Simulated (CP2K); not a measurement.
# Near-edge X-ray absorption of 3-methoxythiophene by TDDFT

Wanted: line positions and strengths at the C K edge of 3-methoxythiophene.

Program: CP2K 2026.2. Level of theory: linear-response TDDFT with core-valence separation, all-electron GAPW. Results are calculated unless marked as measured.

## Step 1: Set-up

Bond lengths: C1–O2 1.421 Å, O2–C3 1.357 Å, C3–C4 1.427 Å, C4–C5 1.379 Å, C5–S6 1.711 Å, C3–C7 1.377 Å, S6–C7 1.711 Å, C1–H8 1.094 Å, C1–H9 1.095 Å, C1–H10 1.095 Å, C4–H11 1.082 Å, C5–H12 1.081 Å, C7–H13 1.081 Å. Angles: C1–O2–C3 114.8°, O2–C1–H8 107.8°, O2–C1–H9 111.2°, O2–C1–H10 111.2°, H8–C1–H9 107.7°, H8–C1–H10 107.7°, H9–C1–H10 111.0°, O2–C3–C4 129.4°, O2–C3–C7 118.8°, C4–C3–C7 111.8°, C3–C4–C5 112.0°, C3–C4–H11 125.8°, C5–C4–H11 122.2°, C4–C5–S6 112.1°.

## Step 2: Relaxing the start structure

The start structure is a rough guess, built from the bonding pattern.

File run.inp:

```
&GLOBAL
  PROJECT mol
  RUN_TYPE GEO_OPT
  PRINT_LEVEL LOW
  PREFERRED_DIAG_LIBRARY SCALAPACK
&END GLOBAL
&MOTION
  &GEO_OPT
    OPTIMIZER BFGS
    MAX_ITER 60
    MAX_FORCE 6.0E-4
    MAX_DR 6.0E-3
    RMS_DR 3.0E-3
  &END GEO_OPT
&END MOTION
&FORCE_EVAL
  &DFT
    BASIS_SET_FILE_NAME BASIS_MOLOPT_UZH
    POTENTIAL_FILE_NAME POTENTIAL_UZH
    CHARGE 0
    &MGRID
      CUTOFF 320
      REL_CUTOFF 40
    &END MGRID
    &SCF
      EPS_SCF 1.0E-6
      MAX_SCF 60
    &END SCF
    &XC
      &XC_FUNCTIONAL PBE
      &END XC_FUNCTIONAL
    &END XC
  &END DFT
  &SUBSYS
    &CELL
      ABC 14 14 14
      PERIODIC XYZ
    &END CELL
    &TOPOLOGY
      &CENTER_COORDINATES
      &END CENTER_COORDINATES
    &END TOPOLOGY
    &COORD
      C     2.072700   -0.414600    0.178200
      O     1.277100    0.759100    0.085000
      C    -0.056900    0.534500   -0.017700
      C    -0.767600   -0.702200   -0.045100
      C    -2.129000   -0.513500   -0.160100
      S    -2.545800    1.144000   -0.234500
      C    -0.905600    1.614200   -0.112900
      H     3.119400   -0.105000    0.255500
      H     1.973000   -1.032700   -0.720500
      H     1.827200   -0.988700    1.078200
      H    -0.324600   -1.687300    0.015000
      H    -2.901300   -1.269200   -0.204200
      H    -0.638600    2.661500   -0.116900
    &END COORD
    &KIND C
      BASIS_SET TZV2P-MOLOPT-PBE-GTH-q4
      POTENTIAL GTH-PBE-q4
    &END KIND
    &KIND O
      BASIS_SET TZV2P-MOLOPT-PBE-GTH-q6
      POTENTIAL GTH-PBE-q6
    &END KIND
    &KIND S
      BASIS_SET TZV2P-MOLOPT-PBE-GTH-q6
      POTENTIAL GTH-PBE-q6
    &END KIND
    &KIND H
      BASIS_SET TZV2P-MOLOPT-PBE-GTH-q1
      POTENTIAL GTH-PBE-q1
    &END KIND
  &END SUBSYS
&END FORCE_EVAL
```

Run with:

```bash
> OMP_NUM_THREADS=2 cp2k.psmp -i run.inp -o run.out
```

Numbers of over 12 decimals in the logs are rounded to 6 here.

Log:

```text
 [... set-up and first SCF ...]
    19 DIIS/Diag.  0.65E-06    1.5     0.00000083       -58.2010678639 -5.54E-13
  *** SCF run converged in    19 steps ***
  Electronic density on regular grids:        -37.9999999939        0.0000000061
  Core density on regular grids:               37.9999999971       -0.0000000029
  Total charge density on r-space grids:        0.0000000032
  Total charge density g-space grids:           0.0000000032
  Overlap energy of the core charge distribution:               2.86747e-06
[...]
Total charge density on r-space grids:        0.0000000180
  Total charge density g-space grids:           0.0000000180
  Overlap energy of the core charge distribution:               2.60031e-06
  Self energy of the core charge distribution:               -140.811005
  Core Hamiltonian energy:                                     41.058466
  Hartree energy:                                              58.138197
  Exchange-correlation energy:                                -16.588168
  Total energy:                                               -58.202507
 ENERGY| Total FORCE_EVAL ( QS ) energy [hartree]            -58.202507
```

Wall time 4.2 min (2 threads of Arm Neoverse V2, shared host); peak memory 1.6 GiB.

The optimisation converged. Bond lengths (Å): C1–O2 1.432, O2–C3 1.372, C3–C4 1.430, C3–C7 1.384, C4–C5 1.378, C5–S6 1.713, S6–C7 1.715, C–H 1.084 to 1.102.

## Step 3: C K edge, PBEh(45%), aug-cc-pVDZ

One atom of each bonding pattern is excited: C1 (bonded to O and 3 H), C3 (bonded to 2 C and O), C4 (bonded to 2 C and H), C5 (bonded to C, S and H) and C7 (bonded to C, S and H).

File run.inp:

```
&GLOBAL
  PROJECT mol
  RUN_TYPE ENERGY
  PRINT_LEVEL LOW
  PREFERRED_DIAG_LIBRARY SCALAPACK
&END GLOBAL
&FORCE_EVAL
  &DFT
    BASIS_SET_FILE_NAME EMSL_BASIS_SETS
    POTENTIAL_FILE_NAME POTENTIAL
    AUTO_BASIS RI_XAS MEDIUM
    CHARGE 0
    &MGRID
      CUTOFF 300
      REL_CUTOFF 50
      NGRIDS 5
    &END MGRID
    &QS
      METHOD GAPW
    &END QS
    &POISSON
      PERIODIC NONE
      PSOLVER WAVELET
    &END POISSON
    &SCF
      SCF_GUESS ATOMIC
      EPS_SCF 1.0E-07
      MAX_SCF 60
    &END SCF
    &XC
      &XC_FUNCTIONAL
        &HYB_GGA_XC_PBEH
          _BETA 0.45
        &END HYB_GGA_XC_PBEH
      &END XC_FUNCTIONAL
      &HF
        FRACTION 0.45
        &MEMORY
          MAX_MEMORY 4800
        &END MEMORY
      &END HF
    &END XC
    &XAS_TDP
      &DONOR_STATES
        DEFINE_EXCITED BY_INDEX
        ATOM_LIST 1 3 4 5 7
        STATE_TYPES 1s 1s 1s 1s 1s
        N_SEARCH 11
        LOCALIZE
      &END DONOR_STATES
      TAMM_DANCOFF T
      N_EXCITED 30
      GRID C 150 200
      &KERNEL
        RI_REGION 3
        &XC_FUNCTIONAL
          &HYB_GGA_XC_PBEH
            _BETA 0.45
          &END HYB_GGA_XC_PBEH
        &END XC_FUNCTIONAL
        &EXACT_EXCHANGE
          FRACTION 0.45
        &END EXACT_EXCHANGE
      &END KERNEL
    &END XAS_TDP
    &LOCALIZE
    &END LOCALIZE
  &END DFT
  &SUBSYS
    &CELL
      ABC 15 15 15
      PERIODIC NONE
    &END CELL
    &TOPOLOGY
      &CENTER_COORDINATES
      &END CENTER_COORDINATES
    &END TOPOLOGY
    &COORD
      C     2.085775   -0.427861    0.179207
      O     1.278109    0.751620    0.090945
      C    -0.076055    0.558603   -0.015003
      C    -0.761968   -0.695496   -0.045371
      C    -2.124921   -0.529643   -0.163764
      S    -2.561801    1.124965   -0.236560
      C    -0.931497    1.641854   -0.110529
      H     3.119821   -0.075638    0.253665
      H     1.976769   -1.054944   -0.719897
      H     1.834684   -1.019116    1.073955
      H    -0.282196   -1.668246    0.018118
      H    -2.887727   -1.299927   -0.211166
      H    -0.668994    2.693828   -0.113601
    &END COORD
    &KIND C
      BASIS_SET aug-cc-pVDZ
      POTENTIAL ALL
    &END KIND
    &KIND O
      BASIS_SET aug-cc-pVDZ
      POTENTIAL ALL
    &END KIND
    &KIND S
      BASIS_SET aug-cc-pVDZ
      POTENTIAL ALL
    &END KIND
    &KIND H
      BASIS_SET aug-cc-pVDZ
      POTENTIAL ALL
    &END KIND
  &END SUBSYS
&END FORCE_EVAL
```

Log:

```text
[banner, memory and clock lines left out]
 [... set-up lines ...]
 [... banner ...]
 TOTAL NUMBERS AND MAXIMUM NUMBERS
  Total number of            - Atomic kinds:                                   4
                             - Atoms:                                         13
                             - Shell sets:                                    86
                             - Shells:                                        95
                             - Primitive Cartesian functions:                168
                             - Cartesian basis functions:                    233
                             - Spherical basis functions:                    219
  Maximum angular momentum of the orbital basis functions:                     2
 SCF PARAMETERS         Density guess:                                    ATOMIC
                        max_scf:                                              60
                        max_scf_history:                                       0
                        max_diis:                                              4
                        eps_scf:                                        1.00E-07
                        eps_scf_history:                                0.00E+00
                        eps_diis:                                       1.00E-01
                        eps_eigval:                                     1.00E-05
                        level_shift [a.u.]:                             0.000000
                        Mixing method:                           DIRECT_P_MIXING
                        No outer SCF
 Extrapolation method: initial_guess
 Number of electrons:                                                         60
 Number of occupied orbitals:                                                 30
 Number of molecular orbitals:                                                30
 Number of orbital functions:                                                219
 Number of independent orbital functions:                                    219
 SCF WAVEFUNCTION OPTIMIZATION
  Step     Update method      Time    Convergence         Total energy    Change
     1 P_Mix/Diag. 0.40E+00   22.6     1.43145645      -669.2623601722 -6.69E+02
     2 P_Mix/Diag. 0.40E+00    4.4     0.92337622      -668.1724360407  1.09E+00
     3 P_Mix/Diag. 0.40E+00    4.4     0.56661183      -667.6742933724  4.98E-01
     4 P_Mix/Diag. 0.40E+00    4.3     0.35027824      -667.4338768809  2.40E-01
     5 P_Mix/Diag. 0.40E+00    4.2     0.22676125      -667.3113166294  1.23E-01
     6 P_Mix/Diag. 0.40E+00    4.2     0.14979543      -667.2458286073  6.55E-02
     7 P_Mix/Diag. 0.40E+00    4.2     0.09850945      -667.2095319799  3.63E-02
     8 DIIS/Diag.  0.16E-02    4.3     0.07400156      -667.1888748927  2.07E-02
     9 DIIS/Diag.  0.20E-03    4.3     0.00010823      -667.1595948226  2.93E-02
    10 DIIS/Diag.  0.15E-03    4.2     0.00057777      -667.1595948708 -4.82E-08
    11 DIIS/Diag.  0.11E-03    4.3     0.00023143      -667.1595949975 -1.27E-07
    12 DIIS/Diag.  0.11E-04    4.3     0.00001537      -667.1595950125 -1.50E-08
    13 DIIS/Diag.  0.92E-05    4.2     0.00000870      -667.1595950129 -3.59E-10
    14 DIIS/Diag.  0.34E-05    4.3     0.00000441      -667.1595950129 -6.90E-11
    15 DIIS/Diag.  0.15E-05    4.2     0.00000135      -667.1595950130 -1.58E-11
    16 DIIS/Diag.  0.40E-06    4.3     0.00000040      -667.1595950130 -3.75E-12
    17 DIIS/Diag.  0.39E-06    4.3     0.00000027      -667.1595950130 -4.55E-13
    18 DIIS/Diag.  0.51E-07    4.3     0.00000003      -667.1595950130 -2.27E-13
  *** SCF run converged in    18 steps ***
  Electronic density on regular grids:        -41.8905751672       18.1094248328
  Core density on regular grids:               60.0000000000       -0.0000000000
  Hard and soft densities (Lebedev):         -257.9557738171     -239.8463488763
  Total Rho_soft + Rho1_hard - Rho1_soft      -60.0000001079
  Total charge density (r-space):              -0.0000001079
  Total Rho_soft + Rho0_soft (g-space):        -0.0000000109
  Overlap energy of the core charge distribution:               9.22252e-06
  Self energy of the core charge distribution:               -398.880189
  Core Hamiltonian energy:                                   -268.638235
  Hartree energy:                                             129.607039
  Exchange-correlation energy:                                -11.767186
  Hartree-Fock Exchange energy:                               -27.576626
  GAPW| Exc from hard and soft atomic rho1:                   -23.897748
  GAPW| local Eh = 1 center integrals:                        -66.006658
  Total energy:                                              -667.159595
  !===========================================================================!
  !                              XAS TDP                                      !
  !    Starting TDDFPT driven X-rays absorption spectroscopy calculations     !
  !===========================================================================!
  # Create and initialize the XAS_TDP environment
 LOCALIZE| The spread relative to a set of orbitals is computed
 LOCALIZE| Orbitals to be localized: Those with index between          1 and       11
 LOCALIZE| Spread defined by the Berry phase operator
[...]
[... set-up lines ...]
  XAS_TDP| Exact Exchange Kernel: Yes
  EXACT_EXCHANGE| Scale: 0.450
  EXACT_EXCHANGE| Potential : Coulomb
  EXACT_EXCHANGE| EPS_SCREENING: 1.0E-08
  XAS_TDP| Overlap matrix occupation:  1.00
  # Localizing core orbitals for better identification
    Spread Functional     sum_in -w_i ln(|z_in|^2)    sum_in w_i(1-|z_in|^2)
                          sum_in w_i(1-|z_in|^2)/n
    Initial Spread (Berry) :                 1.5667048456        1.5639174707
                                             0.1421743155
    Localization by iterative Jacobi rotation
    Localization  for spin   1 converged in   3339 iterations
    Spread Functional     sum_in -w_i ln(|z_in|^2)    sum_in w_i(1-|z_in|^2)
                          sum_in w_i(1-|z_in|^2)/n
    Total Spread (Berry) :                   1.3525834630        1.3508624163
                                             0.1228056742
  # Diagonalize localized MOs wrt the KS matrix in the subspace of each excited
    atom for better donor state identification.
  # Assign the relevant subset of the   11  lowest energy MOs to excited atoms
                    Associated    Associated        Distance to   MO spread (Ang^2)
  Spin  MO index    atom index     atom kind    MO center (Ang)   -w_i ln(|z_ij|^2)
     1         3             3             C          9.739E-05           2.756E-02
     1         4             1             C          9.372E-05           2.756E-02
     1         5             5             C          2.879E-05           2.756E-02
     1         6             7             C          3.075E-05           2.757E-02
     1         7             4             C          1.924E-05           2.757E-02
  # Integrating the xc kernel on the atomic grids ...
      Excited atom, natoms in RI_REGION:
                 1                    8
                 3                   11
                 4                   11
                 5                    7
                 7                    7
  # Computing the RI 3-center Coulomb integrals ...
  # Computing the RI 3-center Exchange integrals for batch    1(/   3) of 2 atoms of kind: C
  # Start of calculations for donor state of type 1s for atom   4 of kind C
    The following localized MO(s) have been associated with the donor state(s)
    based on the overlap with the components of a minimal STO basis:
                                             Spin   MO index     overlap(sum)
                                                1          7          0.98074
    The next best overlap for spin 1 is 0.00000 for MO with index    1
    Mulliken population analysis retricted to the associated MO(s) yields:
                                                  Spin  MO index     charge
                                                     1         7      0.979
    Calculations done:
    First singlet XAS excitation energy (eV):                281.858065
  # Start of calculations for donor state of type 1s for atom   5 of kind C
    The following localized MO(s) have been associated with the donor state(s)
    based on the overlap with the components of a minimal STO basis:
                                             Spin   MO index     overlap(sum)
                                                1          5          0.98125
    The next best overlap for spin 1 is 0.00000 for MO with index    1
    Mulliken population analysis retricted to the associated MO(s) yields:
                                                  Spin  MO index     charge
                                                     1         5      0.980
    Calculations done:
    First singlet XAS excitation energy (eV):                281.848417
  # Computing the RI 3-center Exchange integrals for batch    2(/   3) of 1 atoms of kind: C
  # Start of calculations for donor state of type 1s for atom   7 of kind C
    The following localized MO(s) have been associated with the donor state(s)
    based on the overlap with the components of a minimal STO basis:
                                             Spin   MO index     overlap(sum)
                                                1          6          0.98109
    The next best overlap for spin 1 is 0.00000 for MO with index    1
    Mulliken population analysis retricted to the associated MO(s) yields:
                                                  Spin  MO index     charge
                                                     1         6      0.980
    Calculations done:
    First singlet XAS excitation energy (eV):                282.001941
  # Computing the RI 3-center Exchange integrals for batch    3(/   3) of 2 atoms of kind: C
  # Start of calculations for donor state of type 1s for atom   1 of kind C
    The following localized MO(s) have been associated with the donor state(s)
    based on the overlap with the components of a minimal STO basis:
                                             Spin   MO index     overlap(sum)
                                                1          4          0.99317
    The next best overlap for spin 1 is 0.00000 for MO with index    1
    Mulliken population analysis retricted to the associated MO(s) yields:
                                                  Spin  MO index     charge
                                                     1         4      0.993
    Calculations done:
    First singlet XAS excitation energy (eV):                285.017647
  # Start of calculations for donor state of type 1s for atom   3 of kind C
    The following localized MO(s) have been associated with the donor state(s)
    based on the overlap with the components of a minimal STO basis:
                                             Spin   MO index     overlap(sum)
                                                1          3          0.98725
    The next best overlap for spin 1 is 0.00000 for MO with index    1
    Mulliken population analysis retricted to the associated MO(s) yields:
                                                  Spin  MO index     charge
                                                     1         3      0.987
    Calculations done:
    First singlet XAS excitation energy (eV):                283.527299
  !===========================================================================!
  !     End of TDDFPT driven X-rays absorption spectroscopy calculations      !
  !===========================================================================!
 ENERGY| Total FORCE_EVAL ( QS ) energy [hartree]           -667.159595
```

Run time: 2 min. Hardware: 2 threads; peak memory 2.9 GiB; 3.5 min of CPU time.

(Continued in part 2 of 2.)

[Banner, clock and machine lines of the logs are left out without a mark of their own.]

[Logs are printed without paths, hosts, clocks, repeated set-up lines and the standing remarks that a program may print on its own settings, such as how far it seeks lower states.]

[Hosts, paths, dates, database ids (printed as entryN), source tags and the programs' standing remarks are cut or masked in the printed files.]
